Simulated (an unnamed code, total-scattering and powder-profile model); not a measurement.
# Cell from a noisy scan: Cr2Mo

Simulated profile: kinematic lines, pseudo-Voigt shape with a Gaussian part from the instrument and a Lorentzian part 0.9λ/(D cos θ) + 4ε tan θ from the sample; no absorption or asymmetry.

Set-up: neutrons of λ = 1.494 Å; 5° to 80° in steps of 0.05°; instrument width H² = U tan²θ + V tan θ + W with U = 0.119, V = -0.183, W = 0.165 deg²; strongest peak 30000 counts, Poisson noise, background 0.5 % of it at low angle. The phase is pure Cr2Mo. The structure is made up (other elements in a known structure type) and was relaxed with DFT (PBE) in that symmetry; it need not be stable. Peaks picked from the smoothed scan:

```csv
2θ (°),height,FWHM (°)
21.953,2.2,0.577
36.180,45.1,0.538
42.702,100.0,0.549
44.703,23.6,0.495
57.187,1.1,0.532
65.061,27.5,0.544
69.559,50.3,0.548
76.786,42.3,0.568
```

Picked widths are read at half the prominence, so those of peaks with close neighbours or at the end of the range are artefacts.

**Task.** Index the well-separated peaks and refine the cell.

On cubic axes (1/d² = (h² + k² + l²)/a²) the peaks free of neighbours at other d are 21.953° = 111, 36.180° = 220, 42.702° = 311, 44.703° = 222, 65.061° = 422, 69.559° = 511+333, 76.786° = 440. Least squares on the picked positions gives a = 6.8044 Å, r.m.s. 0.0121° in 2θ. The other picked peaks are weak, overlap or lie at the end of the range, and are left out of the fit.

The simulation used a = 6.8045 Å in Fd-3m, with crystallites of 25 nm; 8 lines above 0.2 % of the strongest lie in the range and 8 maxima were picked. The fitted edges miss the true ones by up to 0.0001 Å.

All indices obey h, k, l all odd or all even, so the lattice is face-centred (F). Further conditions: 0kl: k+l=4n (conditions on zones mark glide planes, those on rows screw axes). Absences alone leave Fd-3 and Fd-3m; intensities must choose among them.

Run time: 19 s on 4 threads of Arm Neoverse V1, shared host (unnamed code, cell relaxation, PBE, spin-polarised, Cr2Mo, 6 atoms, k-mesh 7×7×7, cutoff 420 eV).

[Logs are printed without paths, hosts, clocks, repeated set-up lines and the standing remarks that a program may print on its own settings, such as how far it seeks lower states.]

[A formula made up here can match a known compound.]
